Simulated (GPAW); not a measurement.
```xyz
12
Lattice="9.000 0.000 0.000 0.000 9.000 0.000 0.000 0.000 20.000" Properties=species:S:1:pos:R:3 subject="A B chain with one bond drawn out by 1.4 Å: converging a transmission" method="GPAW LCAO, PAW setups; Landauer transmission from Green's functions with principal layers (ASE), zero bias (and 1 further level or step)" program="GPAW 26.7.0" settings_of_one_run="szp(dzp) basis, LDA, grid spacing 0.2 Å, smearing width 0.1 eV, energies (-2, 2, 0.05) eV, broadening 0.0001 eV, 1×1×4 SCF mesh, 18 k-points along the leads, period 6.2 Å, temperature 200 K, bias (0.1, 0.2, 0.5, 1, 1.5, 2) V, stretch 1.4 Å" cost="17 runs, 7.4 min in all on 1 thread of AMD EPYC 7R43, shared host (the runs of this entry)" notes="The geometry was built from estimated bond lengths and not relaxed, so the numbers describe this model structure. The currents use the zero-bias T(E) throughout, which holds only while the bias is small against the distance to the nearest feature." conductance_at_the_base_settings="0.281 G₀" range_over_the_periods_in_a_principal_layer_2_to_5="0.280 to 0.283 G₀" range_over_the_grid_spacing_0p14_to_0p3_a="0.279 to 0.281 G₀" range_over_the_smearing_0p01_to_0p4_ev="0.143 to 0.346 G₀" range_over_the_lead_periods_between_scatterer_and_principal_layer_0_to_6="0.229 to 0.284 G₀"
B     4.500    4.500    0.775
B     4.500    4.500    2.325
B     4.500    4.500    3.875
B     4.500    4.500    5.425
B     4.500    4.500    6.975
B     4.500    4.500    8.525
B     4.500    4.500   11.475
B     4.500    4.500   13.025
B     4.500    4.500   14.575
B     4.500    4.500   16.125
B     4.500    4.500   17.675
B     4.500    4.500   19.225
```

[Logs are printed without paths, hosts, clocks, repeated set-up lines and the standing remarks that a program may print on its own settings, such as how far it seeks lower states.]

[Hosts, paths, dates, database ids (printed as entryN), source tags and the programs' standing remarks are cut or masked in the printed files.]
